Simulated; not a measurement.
**Band gap of SiC (honeycomb monolayer) from density functionals to GW**

What gap does each level of theory give for SiC (honeycomb monolayer), and in what time?

Calculated with an electronic-structure code; density functionals, hybrids and G0W0, plane waves, PAW.

Most raw output is cut from this account.

In doubt: masses and optical values from hybrid runs of this build are listed as unsure (step 6), which bears on the screening that GW takes from such a start.

## 1. Starting point

The cell holds 2 atoms: 1 Si and 1 C. Cell: a = 3.097 Å, b = 3.097 Å, c = 23.200 Å, α = 90.0°, β = 90.0°, γ = 120.0°. Vacuum lies along c.

The structure was relaxed with PBE. The runs that relaxed it are not among those shown. The default PAW set here is soft_2. Its files were made with PBE. The Coulomb interaction is cut off across the vacuum.

## 2. PBE on the 9×9×1 mesh

Levels along a band path and on the mesh show where this functional puts the band edges.

This step: DFT, PBE, plane waves, PAW.

input.yaml reads:

```yaml
crystal:
  lattice:
    - [3.0965798456, 0.0, 0.0]
    - [-1.5482899228, 2.6817168112, 0.0]
    - [0.0, 0.0, 23.2]
  atoms:
    - { symbol: Si, position: [0.3333333333, 0.6666666667, 0.4999996192] }
    - { symbol: C, position: [0.6666666667, 0.3333333333, 0.5000003808] }
  periodic: [true, true, false]
kpoints:
  mp_grid: { grid: [9, 9, 1] }
  band_path:
    path:
      - [0, 0, 0]
      - [0.5, 0, 0]
      - [0.3333333333333, 0.3333333333333, 0]
      - [0, 0, 0]
    npoints: 10
hamiltonian:
  xc: pbe
scf:
  occupations: { method: fermi_dirac, width: 0.02 }
  n_extra_bands: 4
output:
  eigenvalues: true
  write_density: true
  write_potential: true
  elf: true
  volumetric_format: npy
```

The run is started by

```bash
$ dft run input.yaml --threads 3 --pin off --max-ram 64512MiB --backend cuda --events-out ev --progress --plain --runs-dir out --devices 1 --max-vram 24GiB  # rebuilt from the run's record
```

Elapsed: 3.4 s, on 1 × NVIDIA H100 80GB HBM3 (shared by 3 runs) with 3 threads of AMD EPYC 7R13 (Zen 3), shared host; peak memory 0.95 GiB.

This step gave:

```yaml
filled_bands: 4
gap: 2.544 eV
valence_top_at: K
conduction_bottom_at: M
least_direct_gap: 2.559 eV
cell_height: 23.20 Å
thickness_between_outer_atoms: 0 Å
ionisation_potential_top_face: 5.030 eV
electron_affinity_top_face: 2.486 eV
```

Over mesh and path the gap is 2.544 eV, from k = (0.333, 0.333, 0.000) to k = (0.500, 0.000, 0.000). The least direct gap found is 2.559 eV, at k = (0.333, 0.333, 0.000). On the 9×9×1 mesh alone the same run gives 2.559 eV, so that mesh misses an edge of PBE: 2.559 − 2.544 = +0.015 eV. The program's warnings for this run: structure snapped to symmetry; xc potential rough in thin density.

## 3. HSE06 on the 9×9×1 mesh

HSE06 mixes in a quarter of exact exchange at short range.

This step: DFT, HSE06, plane waves, PAW.

input.yaml reads:

```yaml
crystal:
  lattice:
    - [3.0965798456, 0.0, 0.0]
    - [-1.5482899228, 2.6817168112, 0.0]
    - [0.0, 0.0, 23.2]
  atoms:
    - { symbol: Si, position: [0.3333333333, 0.6666666667, 0.4999996192] }
    - { symbol: C, position: [0.6666666667, 0.3333333333, 0.5000003808] }
  periodic: [true, true, false]
kpoints:
  mp_grid: { grid: [9, 9, 1] }
  band_path:
    path: [[0.0, 0.0, 0.0], [0.5, 0.0, 0.0], [0.3333333333, 0.3333333333, 0.0]]
    npoints: 1
hamiltonian:
  xc: hse06
scf:
  occupations: { method: fixed }
  n_extra_bands: 4
  convergence: { dr2_threshold: 1.0e-10 }
output:
  eigenvalues: true
```

Elapsed: 8.7 s, on 1 × NVIDIA H100 80GB HBM3 (shared by 3 runs) with 3 threads; peak memory 1.4 GiB.

This step gave:

- gap: 3.340 eV
- valence top at: K
- conduction bottom at: M
- least direct gap: 3.400 eV
- cell height: 23.20 Å
- thickness between outer atoms: 0 Å
- ionisation potential (top face): 5.491 eV
- electron affinity (top face): 2.152 eV
- exact-exchange fraction: 0.25

Over mesh and listed points the gap is 3.340 eV, from k = (0.333, 0.333, 0.000) to k = (0.500, 0.000, 0.000). The least direct gap found is 3.400 eV, at k = (0.333, 0.333, 0.000). On the 9×9×1 mesh alone the same run gives 3.398 eV, so that mesh misses an edge of HSE06: 3.398 − 3.340 = +0.058 eV. HSE06 against PBE: 3.340 − 2.544 = +0.796 eV, with the same mesh, files and cutoff, and both edges at the same k points. The program's warnings for this run: structure snapped to symmetry.

## 4. PBE0 on the 9×9×1 mesh

PBE0 mixes in a quarter of exact exchange at all distances.

This step: DFT, PBE0, plane waves, PAW.

Edit input.yaml of step 3 so:

```diff
@@ -15,3 +15,3 @@
 hamiltonian:
-  xc: hse06
+  xc: pbe0
 scf:
@@ -19,4 +19,7 @@
   n_extra_bands: 4
-  convergence: { dr2_threshold: 1.0e-10 }
 output:
   eigenvalues: true
+  write_density: true
+  write_potential: true
+  elf: true
+  volumetric_format: npy
```

Wall time 8.3 s (1 × NVIDIA H100 80GB HBM3 (shared by 3 runs) with 3 threads); peak memory 1.4 GiB.

Numbers from this step:

* gap: 4.039 eV
* valence top at: K
* conduction bottom at: M
* least direct gap: 4.097 eV
* ionisation potential (top face): 5.842 eV
* electron affinity (top face): 1.804 eV
* exact-exchange fraction: 0.25

Over mesh and listed points the gap is 4.039 eV, from k = (0.333, 0.333, 0.000) to k = (0.500, 0.000, 0.000). The least direct gap found is 4.097 eV, at k = (0.333, 0.333, 0.000). On the 9×9×1 mesh alone the same run gives 4.097 eV, so that mesh misses an edge of PBE0: 4.097 − 4.039 = +0.058 eV. PBE0 against HSE06: 4.039 − 3.340 = +0.699 eV, with the same mesh, files and cutoff, and both edges at the same k points. The program's warnings for this run: structure snapped to symmetry; xc potential rough in thin density.

## 5. G0W0@PBE, 9×9×1 mesh, 504 empty bands, screening to 110 eV

G0W0 replaces the xc potential by a self-energy built once from the orbitals of the start. Levels are corrected in the window of bands that the input names, at points of the mesh.

This step: G0W0 on PBE, plane waves, PAW.

input.yaml reads:

```yaml
crystal:
  lattice:
    - [3.0965798456, 0.0, 0.0]
    - [-1.5482899228, 2.6817168112, 0.0]
    - [0.0, 0.0, 23.2]
  atoms:
    - { symbol: Si, position: [0.3333333333, 0.6666666667, 0.4999996192] }
    - { symbol: C, position: [0.6666666667, 0.3333333333, 0.5000003808] }
  periodic: [true, true, false]
kpoints:
  mp_grid: { grid: [9, 9, 1] }
hamiltonian:
  xc: pbe
scf:
  occupations: { method: fixed }
  convergence: { dr2_threshold: 1.0e-10 }
gw:
  n_empty_bands: 504
  ecut_chi: 110.0
  qp_bands: [v2, c2]
  qp_kpoints: band_edges
  screening: { model: contour_deformation }
```

Wall time 23 s (1 × NVIDIA H100 80GB HBM3 (shared by 3 runs) with 3 threads); peak memory 2.1 GiB; 28 s of CPU time.

This step gave:

- bands summed: 508
- plane waves in the screening matrix: 525
- G0W0 gap over the corrected points: 4.033 eV
- k of the valence top: 0.3333, 0.3333, 0
- k of the conduction bottom: 0.3333, 0.3333, 0
- starting gap on the mesh: 2.559 eV
- Z at the valence top: 0.7354
- Z at the conduction bottom: 0.7540
- least direct G0W0 gap over the corrected points: 4.033 eV

Over 9 of 12 irreducible mesh points the G0W0 gap is 4.033 eV, direct, at k = (0.333, 0.333, 0.000). The PBE gap of this run on the mesh is 2.559 eV. The two states that bound the G0W0 gap lie that far apart at the start, so the correction of the gap is 4.033 − 2.559 = +1.474 eV. The program's warnings for this run: structure snapped to symmetry.

## 6. G0W0@HSE06, 9×9×1 mesh, 234 empty bands, screening to 66 eV

This step: G0W0 on HSE06, plane waves, PAW.

Edit input.yaml of step 5 so:

```diff
@@ -12,9 +12,8 @@
 hamiltonian:
-  xc: pbe
+  xc: hse06
 scf:
   occupations: { method: fixed }
-  convergence: { dr2_threshold: 1.0e-10 }
 gw:
-  n_empty_bands: 504
-  ecut_chi: 110.0
+  n_empty_bands: 234
+  ecut_chi: 66.0
   qp_bands: [v2, c2]
```

The job ended after 55 s (1 × NVIDIA H100 80GB HBM3 (shared by 3 runs) with 3 threads; peak memory 1.7 GiB).

Numbers from this step:

```yaml
bands_summed: 238
plane_waves_in_the_screening_matrix: 223
g0w0_gap_over_the_corrected_points: 4.490 eV
k_of_the_valence_top: 0.3333, 0.3333, 0
k_of_the_conduction_bottom: 0.3333, 0.3333, 0
starting_gap_on_the_mesh: 3.398 eV
z_at_the_valence_top: 0.7803
z_at_the_conduction_bottom: 0.7952
least_direct_g0w0_gap_over_the_corrected_points: 4.490 eV
```

Over 8 of 12 irreducible mesh points the G0W0 gap is 4.490 eV, direct, at k = (0.333, 0.333, 0.000). The HSE06 gap of this run on the mesh is 3.398 eV. The two states that bound the G0W0 gap lie that far apart at the start, so the correction of the gap is 4.490 − 3.398 = +1.092 eV. G0W0@HSE06 against G0W0@PBE with 238 bands (a further run, in the table below): 4.490 − 3.916 = +0.574 eV, with the same mesh, files and cutoffs, and both edges at the same k points. The program's warnings for this run: structure snapped to symmetry.

## 7. The ladder

Each gap is the least one over the points named; times are wall times on shared hosts, not benchmarks. A G0W0 time includes the run's own self-consistent start. Runs with listed points see these and the mesh alone, so an edge that moves elsewhere is missed. Rows marked * are further runs, not shown as steps, whose inputs differ from the G0W0 step on the same start in the columns given; solver thresholds can differ too. Symmetry makes (0.500, 0.000, 0.000) and (0.000, -0.500, 0.000) one point.

| level | mesh | files, cutoff | bands summed, screening | points | gap (eV) | valence top | conduction bottom | least direct gap (eV) | time |
| --- | --- | --- | --- | --- | --- | --- | --- | --- | --- |
| PBE | 9×9×1 | soft_2 PAW, 420 eV | - | mesh and path | 2.544 | (0.333, 0.333, 0.000) | (0.500, 0.000, 0.000) | 2.559 | 3.4 s |
| HSE06 | 9×9×1 | soft_2 PAW, 420 eV | - | mesh and listed points | 3.340 | (0.333, 0.333, 0.000) | (0.500, 0.000, 0.000) | 3.400 | 8.7 s |
| PBE0 | 9×9×1 | soft_2 PAW, 420 eV | - | mesh and listed points | 4.039 | (0.333, 0.333, 0.000) | (0.500, 0.000, 0.000) | 4.097 | 8.3 s |
| G0W0@PBE* | 9×9×1 | soft_2 PAW, 420 eV | 86, 33 eV | 9 of 12 irreducible mesh points | 3.818 | (0.333, 0.333, 0.000) | (0.333, 0.333, 0.000) | 3.818 | 13 s |
| G0W0@PBE* | 9×9×1 | soft_2 PAW, 420 eV | 238, 66 eV | 9 of 12 irreducible mesh points | 3.916 | (0.333, 0.333, 0.000) | (0.333, 0.333, 0.000) | 3.916 | 9.9 s |
| G0W0@PBE | 9×9×1 | soft_2 PAW, 420 eV | 508, 110 eV | 9 of 12 irreducible mesh points | 4.033 | (0.333, 0.333, 0.000) | (0.333, 0.333, 0.000) | 4.033 | 23 s |
| G0W0@PBE* | 9×9×1 | soft_2 PAW, 420 eV | 931, 165 eV | 9 of 12 irreducible mesh points | 4.106 | (0.333, 0.333, 0.000) | (0.333, 0.333, 0.000) | 4.106 | 47 s |
| G0W0@PBE* | 12×12×1 | soft_2 PAW, 420 eV | 238, 66 eV | 11 of 19 irreducible mesh points | 3.899 | (0.333, 0.333, 0.000) | (0.000, -0.500, 0.000) | 3.913 | 29 s |
| G0W0@PBE* | 3×3×1 | soft_2 PAW, 420 eV | 238, 66 eV | all 3 irreducible mesh points | 3.487 | (0.333, 0.333, 0.000) | (0.333, 0.333, 0.000) | 3.487 | 4.7 s |
| G0W0@HSE06 | 9×9×1 | soft_2 PAW, 420 eV | 238, 66 eV | 8 of 12 irreducible mesh points | 4.490 | (0.333, 0.333, 0.000) | (0.333, 0.333, 0.000) | 4.490 | 55 s |

## 8. Summary of results

| Quantity | Value |
| --- | --- |
| PBE, over mesh and path | 2.544 eV |
| HSE06, over mesh and listed points | 3.340 eV |
| PBE0, over mesh and listed points | 4.039 eV |
| G0W0@PBE (508 bands, 9×9×1), over 9 of 12 irreducible mesh points | 4.033 eV |
| G0W0@HSE06, over 8 of 12 irreducible mesh points | 4.490 eV |
| known limits | finite bands, screening cutoff and k mesh; no spin-orbit coupling in G0W0; screening cutoff under 40 eV in some runs; crude mesh |

What this shows: The rows run from 2.544 eV (PBE) to 4.490 eV (G0W0@HSE06). They differ in mesh, bands and screening cutoff of G0W0 and the points over which the gap was sought as well as in level, so only pairs that share these are like for like. HSE06 against PBE: 3.340 − 2.544 = +0.796 eV, with the same mesh, files and cutoff, and both edges at the same k points. PBE0 against HSE06: 4.039 − 3.340 = +0.699 eV, with the same mesh, files and cutoff, and both edges at the same k points. G0W0@HSE06 against G0W0@PBE with 238 bands: 4.490 − 3.916 = +0.574 eV, with the same mesh, files and cutoffs, and both edges at the same k points. G0W0@PBE (508 bands, 9×9×1) moves the gap of its own start on the mesh by 4.033 − 2.559 = +1.474 eV, between the same two levels. Over mesh and path, PBE puts the conduction bottom at k = (0.500, 0.000, 0.000), where no G0W0 correction was computed. The G0W0 gap over the whole zone is therefore not known from this run; at its settings it can only be equal to or under the 4.033 eV found, and no correction is carried over from another point. For the start itself the gap is 2.544 eV over mesh and path and 2.559 eV on the mesh of the G0W0 run. G0W0@HSE06 moves the gap of its own start on the mesh by 4.490 − 3.398 = +1.092 eV, between the same two levels. Over mesh and listed points, HSE06 puts the conduction bottom at k = (0.500, 0.000, 0.000), where no G0W0 correction was computed. The G0W0 gap over the whole zone is therefore not known from this run; at its settings it can only be equal to or under the 4.490 eV found, and no correction is carried over from another point. For the start itself the gap is 3.340 eV over mesh and listed points and 3.398 eV on the mesh of the G0W0 run. For G0W0@PBE: from 86 bands and 33 eV to 931 bands and 165 eV the gap moves by 4.106 − 3.818 = +0.288 eV (rung by rung 3.818, 3.916, 4.033, 4.106 eV); bands and screening cutoff rise together, so their parts are not told apart. A line in one over the bands through the two highest rungs gives 4.106 + (4.106 − 4.033) × 508 / (931 − 508) = 4.194 eV, and through the pair below 4.033 + (4.033 − 3.916) × 238 / (508 − 238) = 4.136 eV. The two differ by 0.058 eV, not under the 0.030 eV asked, so the law does not hold well over these rungs and the limit is not known. The other G0W0 rows are shown at one basis each (238 bands), so their distance from the limit is not known here. With the 12×12×1 mesh in place of the 9×9×1 mesh and all else as in the G0W0@PBE row with 238 bands, the gap differs by 3.899 − 3.916 = −0.017 eV, and that of the start by 2.544 − 2.559 = −0.015 eV; an edge lies at another k point, so this need not be the shift of one pair of states. With the 3×3×1 mesh in place of the 9×9×1 mesh and all else as in the G0W0@PBE row with 238 bands, the gap differs by 3.487 − 3.916 = −0.429 eV, and that of the start by 2.481 − 2.559 = −0.078 eV. For G0W0@PBE (508 bands, 9×9×1): the program's warnings for this run: structure snapped to symmetry. For G0W0@HSE06: the program's warnings for this run: structure snapped to symmetry. For the further run with 86 bands on the 9×9×1 mesh, the program warns: structure snapped to symmetry. For the further run with 238 bands on the 9×9×1 mesh, the program warns: structure snapped to symmetry. For the further run with 931 bands on the 9×9×1 mesh, the program warns: structure snapped to symmetry. For the further run with 238 bands on the 12×12×1 mesh, the program warns: structure snapped to symmetry. For the further run with 238 bands on the 3×3×1 mesh, the program warns: structure snapped to symmetry. The G0W0 runs are scalar-relativistic. G0W0 is shown with one set of atomic data (soft_2 PAW), so the error from the files is not known here. A screening cutoff under 40 eV is crude: G0W0@PBE with 86 bands at 33 eV. The 3×3×1 mesh is crude for this cell: the images of its supercell lie only 9 Å apart.

[Paths, hosts, dates, memory and timing lines, banners, echoed tables and standing remarks are left out of the program output.]

[Logs are printed without paths, hosts, clocks, repeated set-up lines and the standing remarks that a program may print on its own settings, such as how far it seeks lower states.]

[Runs of the session that timed out or met a known fault of the program may be left out.]

[Cells called generated may have been cut or substituted from an entry of the Crystallography Open Database or the Materials Project.]

[Hosts, paths, dates, database ids (printed as entryN), source tags and the programs' standing remarks are cut or masked in the printed files.]
